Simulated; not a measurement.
# 1T-CoBrI monolayer in a perpendicular field

Wanted: the out-of-plane response of the 1T-CoBrI monolayer. A positive field points along +c.

Program: an electronic-structure code. Level of theory: plane-wave DFT, PBEsol-D3(BJ), built-in PAW. Results are calculated unless marked as measured.

## 1. The structure

The cell holds 3 atoms: 1 I, 1 Co and 1 Br. Cell: a = 3.680 Å, b = 3.680 Å, c = 36.363 Å, α = 90.0°, β = 90.0°, γ = 120.0°. Vacuum lies along c.

## 2. Relaxation

The starting cell is a guess, so the in-plane lattice and the atoms are relaxed first, with the slab cut off from its images along the normal.

Input file input.yaml:

```yaml
crystal:
  lattice:
    - [3.680201, 0.0, 0.0]
    - [-1.8401005, 3.187147557, 0.0]
    - [0.0, 0.0, 36.3626390714]
  atoms:
    - { symbol: I, position: [0.6666666667, 0.3333333333, 0.4633877087] }
    - { symbol: Co, position: [0.0, 0.0, 0.5049295303], spin: 3.0 }
    - { symbol: Br, position: [0.3333333333, 0.6666666667, 0.5366122913] }
  periodic: [true, true, false]
magnetization:
  spin_polarized: true
kpoints:
  mp_grid: { grid: [12, 12, 1] }
hamiltonian:
  xc: pbesol
  dispersion: d3bj
scf:
  occupations: { method: fermi_dirac, width: 0.05 }
  convergence: { dr2_threshold: 1.0e-09 }
relax:
  f_tol: 0.004
  max_steps: 90
  cell: {}
output:
  write_potential: true
  write_density: true
  volumetric_format: npy
```

On the command line:

```bash
$ dft run input.yaml --threads 4 --pin off --max-ram 6144MiB --backend cpu --events-out ev --progress --plain --runs-dir out
```

Numbers of over 12 decimals in the logs are rounded to 6 here.

What it wrote:

```text
Warning: relax.cell: scf.convergence.dr2_threshold = 1e-9 eV is looser than the 1.87099573969e-10 eV advised for a relaxation that steers and ends on the stress (1e-10 eV for each atom of the cell: 3, times the square of relax.cell.stress_2d_tol = 0.05 N/m over 12.7 Å (the atoms' height at the walk's start and 5 Å past either face), 3.949e-2 GPa, over a crystal's default 0.05). What an SCF threshold leaves in a stress goes as its square root, and in the free energy as the threshold itself, and one threshold admits the most on a small cell: [figures from the program's tests cut] Set scf.convergence.dr2_threshold to 1.87099573969e-10 eV or tighter. [rest of the remark cut]
Engine: dft, aarch64-unknown-linux-gnu
Pseudopotentials: kind: paw
Pseudopotential: I, paw, valence charge 17, recommended cutoff 420 eV (normal), I.paw
Pseudopotential: Co, paw, valence charge 17, recommended cutoff 420 eV (normal), Co.paw
Pseudopotential: Br, paw, valence charge 7, recommended cutoff 420 eV (normal), Br.paw
Functional definition: PBEsol
  exchange = pbesol_x
  correlation = pbesol_c
Crystal: 3 atoms, lattice volume = 426.510 Å³
Basis set: ecut = 420 eV, 8305 PW (Γ), exchange–correlation on 50×50×500 points (8 copies of the dense FFT grid, shifted against one another)
Bands: 27, of which v1, the nominal top of the filled ones, is band 21 counted from 1 (20 counted from 0)
Symmetry: 6 space group operations
Space group: P3m1 (ITA 156), of the structure as read, at distance tolerance 7.5e-5 Å
Magnetic group: BNS 156.49 (UNI 1279), of the structure as read, at distance tolerance 7.5e-5 Å
k-points: 19 of 144 (time reversal used)
Non-local potential: I, projectors of the file, l = 0: 2, l = 1: 2, l = 2: 2, l = 3: 2
Non-local potential: Co, projectors of the file, l = 0: 3, l = 1: 2, l = 2: 3, l = 3: 1
Non-local potential: Br, projectors of the file, l = 0: 2, l = 1: 2, l = 2: 2
PAW form: soft (Blöchl's): semilocal exchange-correlation on the pseudo side does not see the compensation charge
PAW frozen core: I, regenerated for the run's functional, and the local potential with it (the file was generated under x = pbe(κ = 0.804, μ = 0.219515), c = pbe(β = 0.066725))
PAW frozen core: Co, regenerated for the run's functional, and the local potential with it (the file was generated under x = pbe(κ = 0.804, μ = 0.219515), c = pbe(β = 0.066725))
PAW frozen core: Br, regenerated for the run's functional, and the local potential with it (the file was generated under x = pbe(κ = 0.804, μ = 0.219515), c = pbe(β = 0.066725))
PAW one-centre angular grid: I, 590 points (default); XC on 64 Gauss nodes
PAW one-centre angular grid: Co, 590 points (default); XC on 64 Gauss nodes
PAW one-centre angular grid: Br, 110 points (default); XC on 64 Gauss nodes
Initial density: superposition of atomic densities (neutral atoms: chi_scale 0, normalization atom)
Starting moments: Σ|m| = 3 μB on 1 of 3 sites
Initial wavefunctions: pseudopotential atomic-orbital guess
Functional: x = pbesol(κ = 0.804, μ = 0.123457), c = pbesol(β = 0.046)
iter 1 solved again at ethr=8.65e-4 eV; its pass at ethr=3.10e-3 eV (dr2=3.55e-1 eV) is discarded
SCF iter   1: F=—  HF=-15261.030022 eV  |F-HF|=—  |Δ(HF+E_count)|=         —  Δρ=9.90e-3 (↑5.21e-3 ↓9.90e-3)  dr2=3.63e-1  dr2_m=1.53e-1  M=2.979 μB ∫|m|=2.989 μB  β_m=0.30  ethr=8.65e-4  ⟨swp⟩=1.9  Hψ=11102  notcnv=0
Mixer restart at iter 1: flushing history
preconditioner: auto → LDOS  [metal: Δε(μ)=0.041 eV  Ē_g=10.119 eV  σ=0.050 eV  W_gap=0.20  n_scr=20 (ndim 8)  ℏωp=8.6 eV  f_vac=0.813  D(μ)=5.52/eV (n_scr^D=16)]
spin=Collinear: LDOS preconditioning applied to the charge; magnetization (m = ρ↑ − ρ↓) channel mixes plain (no charge-response kernel on spin).
SCF iter   2: F=—  HF=-15261.569978 eV  |F-HF|=—  |Δ(HF+E_count)|=   5.40e-1  Δρ=6.98e-3 (↑5.83e-3 ↓6.98e-3)  dr2=9.35e-2  dr2_m=1.16e-1  M=2.938 μB ∫|m|=2.951 μB  β_m=0.52  ethr=8.65e-4  ⟨swp⟩=5.5  Hψ=2428  notcnv=0  defer=21
SCF iter   3: F=—  HF=-15262.366848 eV  |F-HF|=—  |Δ(HF+E_count)|=         —  Δρ=2.16e-2 (↑2.08e-2 ↓2.16e-2)  dr2=1.37e-1  dr2_m=1.71e0  M=1.829 μB ∫|m|=1.909 μB  β_m=0.52  ethr=2.28e-4  ⟨swp⟩=5.4  Hψ=2870  notcnv=0  defer=55
SCF iter   4: F=—  HF=-15262.608657 eV  |F-HF|=—  |Δ(HF+E_count)|=   2.42e-1  Δρ=2.26e-2 (↑2.26e-2 ↓2.16e-2)  dr2=6.67e-2  dr2_m=1.87e0  M=1.168 μB ∫|m|=1.316 μB  β_m=0.58  ethr=2.28e-4  ⟨swp⟩=4.7  Hψ=2341  notcnv=0  defer=53
SCF iter   5: F=-15262.546505 eV  HF=-15262.559289 eV  |F-HF|=1.28e-2  |Δ(HF+E_count)|=   4.94e-2  Δρ=5.33e-3 (↑5.33e-3 ↓4.77e-3)  dr2=1.75e-2  dr2_m=9.83e-2  M=1.002 μB ∫|m|=1.100 μB  β_m=0.75  ethr=1.63e-4  ⟨swp⟩=4.4  Hψ=2640  notcnv=0  defer=42
SCF iter   6: F=-15262.558199 eV  HF=-15262.561155 eV  |F-HF|=2.96e-3  |Δ(HF+E_count)|=   1.87e-3  Δρ=2.32e-3 (↑2.16e-3 ↓2.32e-3)  dr2=2.72e-3  dr2_m=1.91e-2  M=1.001 μB ∫|m|=1.077 μB  β_m=0.73  ethr=4.26e-5  ⟨swp⟩=3.9  Hψ=2511  notcnv=0  defer=42
SCF iter   7: F=-15262.559633 eV  HF=-15262.560120 eV  |F-HF|=4.87e-4  |Δ(HF+E_count)|=   1.03e-3  Δρ=4.02e-4 (↑4.02e-4 ↓3.17e-4)  dr2=5.61e-4  dr2_m=4.61e-4  M=1.001 μB ∫|m|=1.067 μB  β_m=0.68  ethr=6.62e-6  ⟨swp⟩=3.4  Hψ=2218  notcnv=0  defer=41
SCF iter   8: F=-15262.559977 eV  HF=-15262.559999 eV  |F-HF|=2.14e-5  |Δ(HF+E_count)|=   1.22e-4  Δρ=5.19e-4 (↑5.19e-4 ↓4.14e-4)  dr2=5.69e-5  dr2_m=8.15e-4  M=1.001 μB ∫|m|=1.063 μB  β_m=0.66  ethr=1.37e-6  ⟨swp⟩=2.9  Hψ=2251  notcnv=0  defer=40
SCF iter   9: F=-15262.560016 eV  HF=-15262.560011 eV  |F-HF|=5.20e-6  |Δ(HF+E_count)|=   1.24e-5  Δρ=2.66e-4 (↑2.66e-4 ↓2.33e-4)  dr2=1.04e-5  dr2_m=2.35e-4  M=1.001 μB ∫|m|=1.063 μB  β_m=0.79  ethr=1.39e-7  ⟨swp⟩=3.1  Hψ=1988  notcnv=0  defer=40
SCF iter  10: F=-15262.560021 eV  HF=-15262.560022 eV  |F-HF|=3.05e-7  |Δ(HF+E_count)|=   1.07e-5  Δρ=4.39e-5 (↑4.39e-5 ↓2.48e-5)  dr2=1.91e-6  dr2_m=4.30e-6  M=1.001 μB ∫|m|=1.064 μB  β_m=0.69  ethr=2.55e-8  ⟨swp⟩=3.3  Hψ=2302  notcnv=0  defer=40
SCF iter  11: F=-15262.560023 eV  HF=-15262.560022 eV  |F-HF|=5.53e-7  |Δ(HF+E_count)|=   7.05e-7  Δρ=6.77e-6 (↑3.85e-6 ↓6.77e-6)  dr2=1.00e-7  dr2_m=9.76e-8  M=1.001 μB ∫|m|=1.064 μB  β_m=0.85  ethr=4.67e-9  ⟨swp⟩=3.3  Hψ=2111  notcnv=0  defer=40
SCF iter  12: F=-15262.560023 eV  HF=-15262.560023 eV  |F-HF|=7.11e-8  |Δ(HF+E_count)|=   5.38e-7  Δρ=1.35e-6 (↑9.53e-7 ↓1.35e-6)  dr2=1.85e-8  dr2_m=3.66e-9  M=1.001 μB ∫|m|=1.064 μB  β_m=0.81  ethr=2.44e-10  ⟨swp⟩=2.7  Hψ=1628  notcnv=0  defer=40
[...]
SCF iter   1: F=—  HF=-15262.622274 eV  |F-HF|=—  |Δ(HF+E_count)|=         —  Δρ=1.66e-5 (↑1.54e-5 ↓1.66e-5)  dr2=1.01e-6  dr2_m=7.78e-9  M=1.000 μB ∫|m|=1.067 μB  β_m=0.65  ethr=9.62e-7  ⟨swp⟩=5.4  Hψ=13453  notcnv=0
eigensolver tolerance schedule: the retry pair's looser diagonalisation over-reported the residual by 389.09 of it (diagonalisation noise at 0.14 of the residual, at the tolerance the schedule requests for it); recorded, not acted on — ethr = c·dr2/N_el stays at c = 1.0e-1
preconditioner: auto → LDOS  [metal: Δε(μ)=0.059 eV  Ē_g=9.525 eV  σ=0.050 eV  W_gap=0.28  n_scr=18 (ndim 8)  ℏωp=8.7 eV  f_vac=0.813  D(μ)=2.71/eV (n_scr^D=12)]
spin=Collinear: LDOS preconditioning applied to the charge; magnetization (m = ρ↑ − ρ↓) channel mixes plain (no charge-response kernel on spin).
SCF iter   2: F=—  HF=-15262.622241 eV  |F-HF|=—  |Δ(HF+E_count)|=   3.30e-5  Δρ=9.65e-6 (↑9.65e-6 ↓9.20e-6)  dr2=7.72e-7  dr2_m=1.21e-9  M=1.000 μB ∫|m|=1.067 μB  β_m=0.61  ethr=2.47e-9  ⟨swp⟩=4.0  Hψ=2527  notcnv=0
SCF iter   3: F=—  HF=-15262.622241 eV  |F-HF|=—  |Δ(HF+E_count)|=   4.04e-7  Δρ=1.30e-6 (↑1.30e-6 ↓1.02e-6)  dr2=2.15e-8  dr2_m=2.96e-10  M=1.000 μB ∫|m|=1.067 μB  β_m=0.61  ethr=1.88e-9  ⟨swp⟩=2.9  Hψ=1678  notcnv=0
SCF iter   4: F=—  HF=-15262.622242 eV  |F-HF|=—  |Δ(HF+E_count)|=   9.28e-7  Δρ=5.99e-7 (↑5.99e-7 ↓5.21e-7)  dr2=2.29e-9  dr2_m=7.31e-11  M=1.000 μB ∫|m|=1.067 μB  β_m=0.64  ethr=5.24e-11  ⟨swp⟩=3.7  Hψ=2475  notcnv=0
SCF iter   5: F=—  HF=-15262.622242 eV  |F-HF|=—  |Δ(HF+E_count)|=   2.94e-7  Δρ=8.61e-7 (↑8.61e-7 ↓5.16e-7)  dr2=3.28e-9  dr2_m=1.58e-10  M=1.000 μB ∫|m|=1.067 μB  β_m=0.50  ethr=5.59e-12  ⟨swp⟩=3.3  Hψ=2232  notcnv=0
SCF iter   6: F=—  HF=-15262.622242 eV  |F-HF|=—  |Δ(HF+E_count)|=   4.17e-8  Δρ=3.34e-7 (↑3.34e-7 ↓1.21e-7)  dr2=4.62e-10  dr2_m=8.69e-11  M=1.000 μB ∫|m|=1.067 μB  β_m=0.44  ethr=5.59e-12  ⟨swp⟩=3.4  Hψ=2201  notcnv=0
iter 7 met the thresholds in force, and the SCF goes on: an eigenvalue changes by 1.77 meV, over its tolerance of 0.05 meV (output.eigenvalues, Limitations)
SCF iter   7: F=-15262.622242 eV  HF=-15262.622242 eV  |F-HF|=1.38e-8  |Δ(HF+E_count)|=   1.17e-8  Δρ=8.67e-8 (↑5.40e-8 ↓8.67e-8)  dr2=8.01e-11  dr2_m=1.30e-11  M=1.000 μB ∫|m|=1.067 μB  β_m=0.64  ethr=1.13e-12  ⟨swp⟩=14.4  Hψ=7894  notcnv=0
iter 8 met the thresholds in force, and the SCF goes on: an eigenvalue changes by 2.25 meV, over its tolerance of 0.05 meV (output.eigenvalues, Limitations)
SCF iter   8: F=-15262.622242 eV  HF=-15262.622242 eV  |F-HF|=8.80e-10  |Δ(HF+E_count)|=   1.30e-8  Δρ=5.75e-8 (↑5.75e-8 ↓5.02e-8)  dr2=5.83e-11  dr2_m=1.20e-13  M=1.000 μB ∫|m|=1.067 μB  β_m=1.00  ethr=1.00e-12  ⟨swp⟩=10.6  Hψ=6333  notcnv=0
Mixer restart at iter 8: flushing history
iter 9 met the thresholds in force, and the SCF goes on: an eigenvalue changes by 0.09 meV, over its tolerance of 0.05 meV (output.eigenvalues, Limitations)
SCF iter   9: F=-15262.622242 eV  HF=-15262.622242 eV  |F-HF|=4.73e-10  |Δ(HF+E_count)|=  9.39e-10  Δρ=9.38e-8 (↑9.38e-8 ↓8.95e-8)  dr2=4.00e-10  dr2_m=1.26e-13  M=1.000 μB ∫|m|=1.067 μB  β_m=1.00  ethr=1.00e-12  ⟨swp⟩=9.5  Hψ=6092  notcnv=0  κ⁻¹=1.0e0(r=1)
SCF iter  10: F=-15262.622242 eV  HF=-15262.622242 eV  |F-HF|=5.82e-11  |Δ(HF+E_count)|=  2.18e-11  Δρ=4.27e-8 (↑3.72e-8 ↓4.27e-8)  dr2=2.34e-11  dr2_m=4.37e-14  M=1.000 μB ∫|m|=1.067 μB  ethr=1.00e-12  ⟨swp⟩=7.2  Hψ=5380  notcnv=0
SCF 5 converged in 10 iterations: F = -15262.622242 eV  dr2 = 2.34e-11
relax step   5: F+E_penalty+E_count = -15262.62224206 eV  Δ(F+E_penalty+E_count) = +4.346e-4 eV  max|allowed force component| = 1.507e-3 eV/Å  Δτ_max = 0.0000 Å  P = -0.046 N/m  Ω = 417.149 Å³  fix = [c, alpha, beta]  reactions: c -0.000 N/m  stress off target by 4.59e-2 N/m on what of the cell is left free  SCF on the basis re-selected at this cell (its energy is not comparable with the rows above)  (10 SCF iters)
basis re-selected at this cell: Δ(F+E_penalty+E_count) = +4.346e-4 eV, ΔP = -0.001 N/m vs the last step (what re-selecting the basis moved, of the pressure what is left beyond the Pulay correction that the steps carried, after the strain that the cell walked since its last selection, with what the two solves' SCF thresholds leave and, on support functions, any second-order correction that the steps lacked; it is no m [...]
WARN: The output density's exchange-correlation potential varies sharply where the density is thin. Do not read a vacuum level from v_tot or v_xc, or from such a field of the output density. On a cell that repeats whose density bears no net charge and no dipole along the vacuum's axis use v_es (v_loc + v_h of the components); under efield.dipole_correction with no amplitude use v_es + v_field, which holds any externa [...]
SCF converged after 10 iterations
an eigenvalue changed by more than its tolerance at an iteration that met the thresholds in force, so the SCF went on 3 times, its first undamped step at iteration 8: the last check found none over its tolerance
Magnetization: 1.0002 μB (21.0001 up, 19.9999 down)
Absolute magnetization: 1.0671 μB (∫|ρ↑−ρ↓|, with the PAW one-centre terms)
Spin contamination: 0.0319 ħ² per cell (⟨S²⟩ above its minimum at these occupations)
Per-site moments (μB) at R_I (Å): [(0.010845, 1.051758), (0.875553, 1.022865), (0.039654, 1.022865)]
Free energy (F): -15262.622242 eV
Harris-Foulkes:  -15262.622242 eV  (|F-HF|=5.82e-11)
Internal energy: -15262.600544 eV  (E = F + TS)
E sigma→0 (E₀):  -15262.611393 eV
Entropy (-TS):   -0.021698 eV (-7.233 meV/atom)
Fermi energy:    -4.646210 eV
--- Per-component energies (eV) ---
  E_band       = -1302.345398
  E_kinetic    = 776.325555
  E_local      = -109158.792987  (includes V_loc(G=0)·N_el)
  E_nonlocal   = 447.159472
  E_hartree    = 53995.920153
  E_xc         = -544.982834
  E_vxc        = -434.949315  (∫ρ·V_xc dr)
  E_paw        = -8427.150139  (= ΣΔE_a)
  E_vpaw       = -923.928944  (= ΣTr[D̂ρ^β])
  E_aug_tail   = 0.000098  (compensation charges beyond the density's cutoff)
  E_ewald      = 47648.806298
  E_disp       = -0.578991  (pairwise vdW)
  E_core_change = 0.692832  (= ΣΔE_core)
  E_smearing   = -0.021698  (= −TS)
  E_closure    = 0.000000  (closes the sum)
  Σ components = -15262.622242   (vs F -15262.622242, Δ=0.00e0)
--- Forces (eV/Å), atoms counted from 1 ---
  atom   1  I     -0.00000000     0.00000000     0.00150668
  atom   2  Co     0.00000000    -0.00000000    -0.00032084
  atom   3  Br     0.00000000     0.00000000    -0.00118674
  max |Σ_I F_I| component: 8.96e-7 eV/Å
--- 2D stress c σ (N/m, compression-positive) ---
       -0.045881      -0.000000      -0.000000
       -0.000000      -0.045881      -0.000000
       -0.000000      -0.000000      -0.000000
  P = ½ c Tr σ = -0.0459 N/m
--- Band table (eV; the first three rows and the last of 38) ---
  k-point 0 ↑: bands = [... 17 lower, -6.2109, -6.2109, -5.8359, -3.9872, -3.9872, -1.3268, -0.4910, -0.1002, ... 2 higher]
  k-point 1 ↑: bands = [... 17 lower, -6.1647, -5.9409, -5.6764, -4.3309, -4.0729, -1.1148, -0.3022, 0.0660, ... 2 higher]
  k-point 2 ↑: bands = [... 17 lower, -6.1982, -5.7270, -5.5563, -4.8893, -4.2456, -0.6809, 0.0591, 0.3415, ... 2 higher]
  k-point 18 ↓: bands = [... 17 lower, -5.5203, -5.2126, -5.1147, -4.1080, -3.6745, -0.0485, 1.2233, 2.3092, ... 2 higher]
  the weakly bound empty levels are not read free of the cell's end (no_gap_told)
--- Relaxed structure (4 steps of the walk, 3 accepted, 1 SCFs on fresh bases) ---
  F+E_penalty+E_count = -15262.62224206 eV   max|allowed force component| = 1.507e-3 eV/Å   (the final SCF, on the basis selected at the relaxed cell)
  cell:  # Å, volume = 417.1491 Å³
    - [3.639591, -1.5028556953716737e-18, 0]
    - [-1.819796, 3.151979, 0]
    - [0, 0, 36.3626390714]
  atoms:
    - { symbol: I, position: [0.666667, 0.333333, 0.463098] }
    - { symbol: Co, position: [-2.3218438125126284e-18, 0, 0.502813] }
    - { symbol: Br, position: [0.333333, 0.666667, 0.539018] }
```

Wall time 91 s (4 threads of Arm Neoverse V1, shared host); peak memory 0.96 GiB; 5.8 min of CPU time.

Relaxation path:

```
step  energy less that of the first step (eV)  largest force component (eV/Å)  volume (Å³)
   1                                   0.0000                          0.7745       426.51
   2                                  -0.0488                          0.3520       415.21
   3                                  -0.0298                          0.6365       408.29
   4                                  -0.0627                          0.0015       417.15
  5*                                  -0.0622                          0.0015       417.15
```

Relaxation steps marked * repeat the geometry before them on a plane-wave basis chosen anew for their cell, so energy and pressure can jump there. Relaxation step 3 was tried and not accepted.

The run keeps the 6 symmetry operations that it works with, so distortions that break them were not tested.

```
cell as run  before  after  change
      a (Å)   3.680  3.640  -1.1 %
      b (Å)   3.680  3.640  -1.1 %
```

The atoms that moved most (Å, along periodic axes as changes of fractional coordinates times the final cell, across vacuum about the mean position):

```
atom     dx     dy      dz  length
 Br3  0.000  0.000   0.087   0.087
 Co2  0.000  0.000  -0.077   0.077
  I1  0.000  0.000  -0.011   0.011
```

The relaxed structure:

```xyz
3
Lattice="3.6396 0.0000 0.0000 -1.8198 3.1520 0.0000 0.0000 0.0000 36.3626" Properties=species:S:1:pos:R:3
I     1.8198    1.0507   16.8395
Co    0.0000    0.0000   18.2836
Br    0.0000    2.1013   19.6001
```

This step gave:

| Quantity | Value |
| --- | --- |
| energy at zero smearing | -15262.6114 eV |
| total moment | 1.000 μB |
| site moments | 0.01084, 0.8756, 0.03965 μB |

Site moment by atom:

```
atom  site moment (μB)
  I1             0.011
 Co2             0.876
 Br3             0.040
```

The lattice constant a goes from 3.680 to 3.640 Å.

(Continued in part 2 of 3.)

[Logs are printed without paths, hosts, clocks, repeated set-up lines and the standing remarks that a program may print on its own settings, such as how far it seeks lower states.]

[Hosts, paths, dates, database ids (printed as entryN), source tags and the programs' standing remarks are cut or masked in the printed files.]

[Maps of the electrostatic potential energy from the program leave out the sawtooth potential of an applied field or a dipole correction, so their vacuum need not be flat; planar profiles and work functions include it.]
